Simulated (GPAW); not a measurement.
## 1 ML Fe on Ir(111), fcc site, 1 substrate layers: cost and accuracy of the plane-wave cutoff

Aim: see how far moments and order energies of 1 ML Fe on Ir(111), fcc site, 1 substrate layers move with the plane-wave cutoff, and what each rung costs.

Calculated with GPAW 26.7.0; PBE; plane waves with GPAW's PAW setups, scalar-relativistic.

### Step 1. Starting point

The cell holds 2 atoms: 1 Ir and 1 Fe. Cell: a = 2.709 Å, b = 2.709 Å, c = 16.095 Å, α = 90.0°, β = 90.0°, γ = 120.0°. pseudomorphic film on the substrate's lattice, hard-sphere layer spacings, unrelaxed, 14 A of vacuum. Vacuum lies along c.

As a file:

```
Ir Fe
1.0
     2.70907    0.00000    0.00000
    -1.35453    2.34612    0.00000
     0.00000    0.00000   16.09510
Ir Fe
1 1
Direct
  0.00000 0.00000 0.43491
  0.66667 0.33333 0.56508
```

### Step 2. Rung 1 (250 eV), start ferro +

The ladder starts at a low cutoff and climbs, to see from where on the results stand still.

order1.py

```python
import json
import numpy as np
from ase import Atoms
from ase.parallel import paropen, parprint
from gpaw import GPAW

atoms = Atoms(['Ir', 'Fe'],
    cell=[[2.709068, 0.0, 0.0],
         [-1.354534, 2.346121, 0.0],
         [0.0, 0.0, 16.095099]],
    scaled_positions=[[0.0, 0.0, 0.434915],
         [0.666667, 0.333333, 0.565085]],
    pbc=True,
    magmoms=[0.0, 2.8])
atoms.calc = GPAW(mode={'name': 'pw', 'ecut': 250},
    xc='PBE',
    kpts={'size': (12, 12, 1), 'gamma': True},
    occupations={'name': 'fermi-dirac', 'width': 0.1},
    convergence={'density': 1e-05, 'energy': 1e-05},
    maxiter=200,
    symmetry={'tolerance': 1e-4},
    txt='order1.txt')
e = atoms.get_potential_energy(force_consistent=True)
res = {'free_energy': e, 'energy_sigma0': atoms.get_potential_energy(), 'fermi_energy': atoms.calc.get_fermi_level()}
res['moments'] = atoms.get_magnetic_moments().tolist()
res['total'] = atoms.get_magnetic_moment()
parprint('site moments (muB):', np.round(res['moments'], 3))
parprint(f"total moment: {res['total']:.3f} muB")
parprint(f'free energy: {e:.6f} eV')
atoms.calc.write('order1.gpw')
with paropen('results.json', 'w') as f:
    json.dump(res, f)
```

On the command line:

```console
OMP_NUM_THREADS=1 mpirun -n 2 gpaw python order1.py > order1.log
```

Numbers of over 12 decimals in the logs are rounded to 6 here.

Output:

```text
site moments (muB): [0.137 2.871]
total moment: 3.141 muB
free energy: -16.064570 eV

--- order1.txt ---
Input parameters:
  mode=PW(ecut=250),
  convergence={'density': 1e-05, 'energy': 1e-05},
  kpts=MonkhorstPack(size=(12, 12, 1), gamma=True),
  maxiter=200,
  occupations=Occupations(name='fermi-dirac', width=0.1),
  symmetry=Symmetry(tolerance=0.0001),
  xc=XC(name='PBE')

Diagonalizing LCAO Hamiltonian
Converting LCAO to pw mode

           Fe

       Ir

Atoms  # Å, Bohr magnetons
|   | symbol |        x |        y |        z |    initial magnetic moments |
|---|--------|----------|----------|----------|-----------------------------|
| 0 |     Ir | 0.000000 | 0.000000 | 7.000000 | ( 0.0000,  0.0000,  0.0000) |
| 1 |     Fe | 1.354535 | 0.782040 | 9.095099 | ( 0.0000,  0.0000,  2.8000) |

Unit cell  # Å
| periodic |         x |        y |         z |   lengths |     angles |
|----------|-----------|----------|-----------|-----------|------------|
|      yes |  2.709068 | 0.000000 |  0.000000 |  2.709068 |  90.000000 |
|      yes | -1.354534 | 2.346121 |  0.000000 |  2.709067 |  90.000000 |
|      yes |  0.000000 | 0.000000 | 16.095099 | 16.095099 | 120.000007 |

Number of symmetries: 6

BZ-sampling:
  Number of BZ points: 144
  Number of IBZ points: 19

  Monkhorst-Pack size: [12, 12, 1]
  Monkhorst-Pack shift: [0.041667, 0.041667, 0.0]

Plane wave coefficients: 953
Cutoff: 250.0 eV

Spin-components: 2 (collinear spins)
Bands:           20
Projectors:      12
Spin-degeneracy: 1
Datatype:        complex128

Parallelization:
  kpt:    2
  domain: 1
  band:   1

Density:
  Valence electrons: 23.0
  Components: 2
  Grid points: [10 10 60]
  Charge: 0.0  # |e|

Potential:
  Grid points: [10 10 60]

[... setups left out ...]
Reference energy: -519104.303936  # eV

eigensolver:
  PPCG
  Converge bands: occupied
  niter=2

density mixing:
  MSR1-Mixer
  Pratt-step length: 0.05
  Maximum mixing coefficient: 0.75
  Old densities: 10
  SVD Regularization: 0.005
  Good broyden scale: 1.0
  Trust region scale: 1.0
  Backstep threshold: 4.0
  History deletion threshold: 6.0
  Fourier metric: weight=20.0, sigma=0.015

occupation numbers:
  Fermi-Dirac:
    width: 0.1000  # eV

poisson solver:
  ecut: 2000.0  # eV

xc functional:
  name: PBE with 2 nearest neighbor stencil

convergence criteria:
- Maximum integral of absolute [dens]ity change: 1e-05 electrons / valence electron
- Maximum [total energy] change in last 3 cyles: 1e-05 eV / valence electron
- Maximum integral of absolute [eigenst]ate change: 4e-08 eV^2 / valence electron
maximum number of iterations: 200

SCF iterations
|iter     |      energy | eigst |  dens |  magmom |
|---------|-------------|-------|-------|---------|
|iter:   1|       0s |  -16.760860 | +0.03 |       |  +2.8029|
|iter:   2|       1s |  -16.415727 | -1.43 | -0.87 |  +2.7802|
|iter:   3|       1s |  -16.163294 | -2.26 | -0.96 |  +2.7997|
|iter:   4|       2s |  -15.978796 | -1.87 | -1.12 |  +2.8234|
|iter:   5|       2s |  -15.949666 | -2.01 | -1.24 |  +2.8583|
|iter:   6|       3s |  -15.962918 | -2.59 | -1.38 |  +2.8954|
|iter:   7|       3s |  -15.987982 | -2.78 | -1.48 |  +2.9492|
|iter:   8|       3s |  -16.003805 | -2.92 | -1.66 |  +3.0218|
|iter:   9|       4s |  -16.009006 | -3.36 | -1.92 |  +3.0790|
|iter:  10|       4s |  -16.011134 | -3.96 | -2.12 |  +3.1057|
|iter:  11|       5s |  -16.010763 | -4.20 | -2.53 |  +3.1367|
|iter:  12|       5s |  -16.011072 | -5.42 | -2.78 |  +3.1379|
|iter:  13|       6s |  -16.011080 | -6.34 | -3.44 |  +3.1404|
|iter:  14|       6s |  -16.011079c| -7.12 | -3.90 |  +3.1408|
|iter:  15|       7s |  -16.011071c| -7.92c| -4.23 |  +3.1409|
|iter:  16|       7s |  -16.011070c| -7.84c| -4.70 |  +3.1410|
|iter:  17|       7s |  -16.011070c| -8.43c| -5.35c|  +3.1410|

Converged in 17 steps
Energy contributions relative to reference atoms: (reference = -519104.303936)

Energy contributions:
  Kinetic:           6.332925
  Coulomb:          -6.370068
  Zero:              0.796673
  External:          0.000000
  Xc:              -16.717101
  Entropy:          -0.106999
  Spinorbit:         0.000000
  ----------------------------
  Free energy:     -16.064570
  Extrapolated:    -16.011070

dipole moment: (-2.692551, -9.791124, 0.032288)  # |e|*Ang

Total magnetic moment: (0.000000, 0.000000, 3.141033)

Local magnetic moments
|        x |        y |        z |
|----------|----------|----------|
| 0.000000 | 0.000000 | 0.136760 |  # Ir   0
| 0.000000 | 0.000000 | 2.871463 |  # Fe   1

Fermi level: -0.433
Eigenvalues  # (at kpt = [-0.000, -0.000, 0.000])
| band index |      eig [eV] | occ [0-1] |      eig [eV] | occ [0-1] |
|------------|---------------|-----------|---------------|-----------|
|          0 |       -49.335 |     1.000 |       -49.205 |     1.000 |
|        ... |               |           |               |           |
|          4 |        -6.235 |     1.000 |        -5.818 |     1.000 |
|          5 |        -3.373 |     1.000 |        -3.124 |     1.000 |
|          6 |        -3.346 |     1.000 |        -3.124 |     1.000 |
|          7 |        -3.346 |     1.000 |        -2.202 |     1.000 |
|          8 |        -2.903 |     1.000 |        -0.837 |     0.983 |
|          9 |        -2.903 |     1.000 |        -0.837 |     0.983 |
|         10 |        -2.258 |     1.000 |        -0.560 |     0.781 |
|         11 |        -2.073 |     1.000 |         0.270 |     0.001 |
|         12 |        -2.072 |     1.000 |         0.293 |     0.001 |
|         13 |        -0.070 |     0.026 |         0.293 |     0.001 |
|         14 |        -0.070 |     0.026 |         1.130 |     0.000 |
|         15 |        -0.009 |     0.014 |         1.130 |     0.000 |
|         16 |         4.033 |     0.000 |         4.207 |     0.000 |
|         17 |         4.424 |     0.000 |         4.580 |     0.000 |
|         18 |         6.045 |     0.000 |         6.185 |     0.000 |
|         19 |         7.151 |     0.000 |         7.381 |     0.000 |

No gap
No difference between direct/indirect transitions
```

It took 9.6 s on 2 MPI ranks of Arm Neoverse V2, shared host; peak memory 0.33 GiB; 19 s of CPU time.

Numbers from this step:

```yaml
magnetization: 3.141 μB
final_state: ferromagnetic
largest_moment: 2.871 μB
```

After 17 cycles the largest moment stands at 2.87 μB.

### Step 3. Rung 1 (250 eV), start antiferro q=(0,1/2,0) +-

The second start gives the energy difference between the two end states, the quantity that is followed up the ladder. Its q is in fractions of the reciprocal vectors of the first run's cell.

order2.py

```python
import json
import numpy as np
from ase import Atoms
from ase.parallel import paropen, parprint
from gpaw import GPAW

atoms = Atoms(['Ir', 'Ir', 'Fe', 'Fe'],
    cell=[[2.709068, 0.0, 0.0],
         [-2.709068, 4.692242, 0.0],
         [0.0, 0.0, 16.095099]],
    scaled_positions=[[0.0, 0.0, 0.434915],
         [0.0, 0.5, 0.434915],
         [0.666667, 0.1666665, 0.565085],
         [0.666667, 0.6666665, 0.565085]],
    pbc=True,
    magmoms=[0.0, 0.0, 2.8, -2.8])
atoms.calc = GPAW(mode={'name': 'pw', 'ecut': 250},
    xc='PBE',
    kpts={'size': (12, 6, 1), 'gamma': True},
    occupations={'name': 'fermi-dirac', 'width': 0.1},
    convergence={'density': 1e-05, 'energy': 1e-05},
    maxiter=200,
    symmetry={'tolerance': 1e-4},
    txt='order2.txt')
e = atoms.get_potential_energy(force_consistent=True)
res = {'free_energy': e, 'energy_sigma0': atoms.get_potential_energy(), 'fermi_energy': atoms.calc.get_fermi_level()}
res['moments'] = atoms.get_magnetic_moments().tolist()
res['total'] = atoms.get_magnetic_moment()
parprint('site moments (muB):', np.round(res['moments'], 3))
parprint(f"total moment: {res['total']:.3f} muB")
parprint(f'free energy: {e:.6f} eV')
atoms.calc.write('order2.gpw')
with paropen('results.json', 'w') as f:
    json.dump(res, f)
```

On the command line:

```console
OMP_NUM_THREADS=1 mpirun -n 2 gpaw python order2.py > order2.log
```

Output:

```text
site moments (muB): [ 0.019 -0.019  2.778 -2.778]
total moment: -0.000 muB
free energy: -32.083844 eV

--- order2.txt ---
Input parameters:
  mode=PW(ecut=250),
  convergence={'density': 1e-05, 'energy': 1e-05},
  kpts=MonkhorstPack(size=(12, 6, 1), gamma=True),
  maxiter=200,
  occupations=Occupations(name='fermi-dirac', width=0.1),
  symmetry=Symmetry(tolerance=0.0001),
  xc=XC(name='PBE')

Diagonalizing LCAO Hamiltonian
Converting LCAO to pw mode

            Fe

              Fe
        Ir

          Ir

Atoms  # Å, Bohr magnetons
|   | symbol |         x |        y |        z |    initial magnetic moments |
|---|--------|-----------|----------|----------|-----------------------------|
| 0 |     Ir |  0.000000 | 0.000000 | 7.000000 | ( 0.0000,  0.0000,  0.0000) |
| 1 |     Ir | -1.354534 | 2.346121 | 7.000000 | ( 0.0000,  0.0000,  0.0000) |
| 2 |     Fe |  1.354535 | 0.782040 | 9.095099 | ( 0.0000,  0.0000,  2.8000) |
| 3 |     Fe |  0.000001 | 3.128161 | 9.095099 | ( 0.0000,  0.0000, -2.8000) |

Number of symmetries: 1

BZ-sampling:
  Number of BZ points: 72
  Number of IBZ points: 38

  Monkhorst-Pack size: [12, 6, 1]
  Monkhorst-Pack shift: [0.041667, 0.083333, 0.0]

Plane wave coefficients: 1872
Cutoff: 250.0 eV

Spin-components: 2 (collinear spins)
Bands:           32
Projectors:      24
Spin-degeneracy: 1
Datatype:        complex128

Parallelization:
  kpt:    2
  domain: 1
  band:   1

Density:
  Valence electrons: 46.0
  Components: 2
  Grid points: [10 20 60]
  Charge: 0.0  # |e|

Potential:
  Grid points: [10 20 60]

[... setups left out ...]
Reference energy: -1038208.607871  # eV

[...]
|iter:  19|      47s |  -31.981467c| -8.07c| -5.00 |  -0.0000|
|iter:  20|      49s |  -31.981469c| -8.18c| -5.21c|  -0.0000|

Converged in 20 steps
Energy contributions relative to reference atoms: (reference = -1038208.607871)

Energy contributions:
  Kinetic:           6.760851
  Coulomb:          -8.090153
  Zero:              1.600579
  External:          0.000000
  Xc:              -32.150371
  Entropy:          -0.204750
  Spinorbit:         0.000000
  ----------------------------
  Free energy:     -32.083844
  Extrapolated:    -31.981469

dipole moment: (-5.405604, -19.579767, 0.052203)  # |e|*Ang

Total magnetic moment: (0.000000, 0.000000, -0.000003)

Local magnetic moments
|        x |        y |         z |
|----------|----------|-----------|
| 0.000000 | 0.000000 |  0.018827 |  # Ir   0
| 0.000000 | 0.000000 | -0.018828 |  # Ir   1
| 0.000000 | 0.000000 |  2.777572 |  # Fe   2
| 0.000000 | 0.000000 | -2.777574 |  # Fe   3

Fermi level: -0.409
Eigenvalues  # (at kpt = [-0.000, 0.000, 0.000])
| band index |      eig [eV] | occ [0-1] |      eig [eV] | occ [0-1] |
|------------|---------------|-----------|---------------|-----------|
|          0 |       -49.925 |     1.000 |       -49.925 |     1.000 |
|        ... |               |           |               |           |
|         15 |        -2.873 |     1.000 |        -2.873 |     1.000 |
|         16 |        -2.631 |     1.000 |        -2.631 |     1.000 |
|         17 |        -2.269 |     1.000 |        -2.269 |     1.000 |
|         18 |        -2.128 |     1.000 |        -2.128 |     1.000 |
[...]
|         28 |         1.169 |     0.000 |         1.169 |     0.000 |
|         29 |         1.431 |     0.000 |         1.431 |     0.000 |
|         30 |         2.567 |     0.000 |         2.567 |     0.000 |
|         31 |         4.169 |     0.000 |         4.169 |     0.000 |

No gap
No difference between direct/indirect transitions
```

Wall time 55 s (2 MPI ranks); peak memory 0.45 GiB.

Spin moment in the augmentation sphere by atom:

| atom | spin moment in the augmentation sphere (μB) |
| --- | --- |
| Ir1 | 0.02 |
| Ir2 | -0.02 |
| Fe3 | 2.78 |
| Fe4 | -2.78 |

Numbers from this step:

```
magnetization : 0 μB
final state   : antiferromagnetic
```

This start lies +22.6 meV a seeded atom from the first; its largest moment is 2.78 μB.

### Step 4. Rung 2 (325 eV), start ferro +

order1.py is the script of step 2 with these lines changed:

```diff
@@ -14,3 +14,3 @@
     magmoms=[0.0, 2.8])
-atoms.calc = GPAW(mode={'name': 'pw', 'ecut': 250},
+atoms.calc = GPAW(mode={'name': 'pw', 'ecut': 325},
     xc='PBE',
```

On the command line:

```console
OMP_NUM_THREADS=1 mpirun -n 2 gpaw python order1.py > order1.log
```

Output:

```text
site moments (muB): [0.143 2.877]
total moment: 3.151 muB
free energy: -16.418698 eV

--- order1.txt ---
Input parameters:
  mode=PW(ecut=325),
  convergence={'density': 1e-05, 'energy': 1e-05},
  kpts=MonkhorstPack(size=(12, 12, 1), gamma=True),
  maxiter=200,
  occupations=Occupations(name='fermi-dirac', width=0.1),
  symmetry=Symmetry(tolerance=0.0001),
  xc=XC(name='PBE')

Diagonalizing LCAO Hamiltonian
[...]
|          6 |        -3.326 |     1.000 |        -3.098 |     1.000 |
|          7 |        -3.326 |     1.000 |        -2.192 |     1.000 |
[...]
|         16 |         4.073 |     0.000 |         4.226 |     0.000 |
|         17 |         4.432 |     0.000 |         4.583 |     0.000 |
|         18 |         6.075 |     0.000 |         6.199 |     0.000 |
|         19 |         7.176 |     0.000 |         7.402 |     0.000 |

No gap
No difference between direct/indirect transitions

[key lines of the parts left out:]
Free energy:     -16.418698
Converged in 17 steps
dipole moment: (-2.700792, -9.780068, 0.031785)  # |e|*Ang
Fermi level: -0.434
```

Elapsed: 13 s, on 2 MPI ranks; peak memory 0.36 GiB.

This step gave:

```yaml
magnetization: 3.151 μB
final_state: ferromagnetic
largest_moment: 2.877 μB
```

The largest moment moves by +0.01 μB from rung 1, at 1.3 times its CPU time.

### Step 5. Rung 2 (325 eV), start antiferro q=(0,1/2,0) +-

order2.py is the script of step 3 with these lines changed:

```diff
@@ -16,3 +16,3 @@
     magmoms=[0.0, 0.0, 2.8, -2.8])
-atoms.calc = GPAW(mode={'name': 'pw', 'ecut': 250},
+atoms.calc = GPAW(mode={'name': 'pw', 'ecut': 325},
     xc='PBE',
```

On the command line:

```console
OMP_NUM_THREADS=1 mpirun -n 2 gpaw python order2.py > order2.log
```

Output:

```text
site moments (muB): [ 0.021 -0.021  2.782 -2.782]
total moment: 0.000 muB
free energy: -32.787484 eV

--- order2.txt ---
Input parameters:
  mode=PW(ecut=325),
  convergence={'density': 1e-05, 'energy': 1e-05},
  kpts=MonkhorstPack(size=(12, 6, 1), gamma=True),
  maxiter=200,
  occupations=Occupations(name='fermi-dirac', width=0.1),
  symmetry=Symmetry(tolerance=0.0001),
  xc=XC(name='PBE')

[...]
|         17 |        -2.261 |     1.000 |        -2.261 |     1.000 |
[...]
|         27 |         0.838 |     0.000 |         0.838 |     0.000 |
|         28 |         1.177 |     0.000 |         1.177 |     0.000 |
|         29 |         1.387 |     0.000 |         1.387 |     0.000 |
|        ... |               |           |               |           |
|         31 |         4.197 |     0.000 |         4.197 |     0.000 |

No gap
No difference between direct/indirect transitions

[key lines of the parts left out:]
Free energy:     -32.787484
Converged in 20 steps
dipole moment: (-5.422739, -19.557528, 0.051536)  # |e|*Ang
Fermi level: -0.411
```

Wall time 88 s (2 MPI ranks); peak memory 0.54 GiB; 2.9 min of CPU time.

Numbers from this step:

```
magnetization  : 0 μB
final state    : antiferromagnetic
largest moment : 2.782 μB
```

This start lies +25.0 meV a seeded atom from the first, a change of +2.3 meV since rung 1; its largest moment is 2.78 μB.

### Step 6. Rung 3 (400 eV), start ferro +

order1.py is the script of step 4 with these lines changed:

```diff
@@ -14,3 +14,3 @@
     magmoms=[0.0, 2.8])
-atoms.calc = GPAW(mode={'name': 'pw', 'ecut': 325},
+atoms.calc = GPAW(mode={'name': 'pw', 'ecut': 400},
     xc='PBE',
```

On the command line:

```console
OMP_NUM_THREADS=1 mpirun -n 2 gpaw python order1.py > order1.log
```

Output:

```text
site moments (muB): [0.145 2.882]
total moment: 3.151 muB
free energy: -16.649536 eV

--- order1.txt ---
Input parameters:
  mode=PW(ecut=400),
  convergence={'density': 1e-05, 'energy': 1e-05},
  kpts=MonkhorstPack(size=(12, 12, 1), gamma=True),
  maxiter=200,
  occupations=Occupations(name='fermi-dirac', width=0.1),
  symmetry=Symmetry(tolerance=0.0001),
  xc=XC(name='PBE')

Diagonalizing LCAO Hamiltonian
[...]
|          6 |        -3.332 |     1.000 |        -3.102 |     1.000 |
|          7 |        -3.332 |     1.000 |        -2.190 |     1.000 |
[...]
|         16 |         4.077 |     0.000 |         4.240 |     0.000 |
|         17 |         4.442 |     0.000 |         4.587 |     0.000 |
|         18 |         6.102 |     0.000 |         6.224 |     0.000 |
|         19 |         7.190 |     0.000 |         7.421 |     0.000 |

No gap
No difference between direct/indirect transitions

[key lines of the parts left out:]
Free energy:     -16.649536
Converged in 17 steps
dipole moment: (-2.714321, -9.768820, 0.032048)  # |e|*Ang
Fermi level: -0.436
```

It took 18 s on 2 MPI ranks; peak memory 0.4 GiB.

This step gave:

| Property | Result |
| --- | --- |
| magnetization | 3.151 μB |
| final state | ferromagnetic |
| largest moment | 2.882 μB |

The largest moment is that of rung 2, at 1.4 times its CPU time.

### Step 7. Rung 3 (400 eV), start antiferro q=(0,1/2,0) +-

order2.py is the script of step 5 with these lines changed:

```diff
@@ -16,3 +16,3 @@
     magmoms=[0.0, 0.0, 2.8, -2.8])
-atoms.calc = GPAW(mode={'name': 'pw', 'ecut': 325},
+atoms.calc = GPAW(mode={'name': 'pw', 'ecut': 400},
     xc='PBE',
```

On the command line:

```console
OMP_NUM_THREADS=1 mpirun -n 2 gpaw python order2.py > order2.log
```

Output:

```text
site moments (muB): [ 0.021 -0.021  2.786 -2.786]
total moment: -0.000 muB
free energy: -33.249308 eV

--- order2.txt ---
Input parameters:
  mode=PW(ecut=400),
  convergence={'density': 1e-05, 'energy': 1e-05},
  kpts=MonkhorstPack(size=(12, 6, 1), gamma=True),
  maxiter=200,
  occupations=Occupations(name='fermi-dirac', width=0.1),
  symmetry=Symmetry(tolerance=0.0001),
  xc=XC(name='PBE')

[...]
|         17 |        -2.260 |     1.000 |        -2.260 |     1.000 |
[...]
|         27 |         0.834 |     0.000 |         0.834 |     0.000 |
|         28 |         1.181 |     0.000 |         1.181 |     0.000 |
|         29 |         1.387 |     0.000 |         1.387 |     0.000 |
|        ... |               |           |               |           |
|         31 |         4.204 |     0.000 |         4.204 |     0.000 |

No gap
No difference between direct/indirect transitions

[key lines of the parts left out:]
Free energy:     -33.249308
Converged in 23 steps
dipole moment: (-5.445780, -19.542136, 0.051899)  # |e|*Ang
Fermi level: -0.412
```

Elapsed: 2.2 min, on 2 MPI ranks; peak memory 0.62 GiB.

Read from the output:

```
magnetization  : 0 μB
final state    : antiferromagnetic
largest moment : 2.786 μB
```

This start lies +24.9 meV a seeded atom from the first, a change of -0.1 meV since rung 2; its largest moment is 2.79 μB.

(Part 1 of 2 ends here.)

[Logs and program files are shortened in this print: banners, set-up blocks, solver, clock and traceback lines can be left out without a mark of their own.]

[Logs are printed without paths, hosts, clocks, repeated set-up lines and the standing remarks that a program may print on its own settings, such as how far it seeks lower states.]

[Hosts, paths, dates, database ids (printed as entryN), source tags and the programs' standing remarks are cut or masked in the printed files.]

[Where a cell is said to come from a database of computed structures, the database is the Materials Project.]
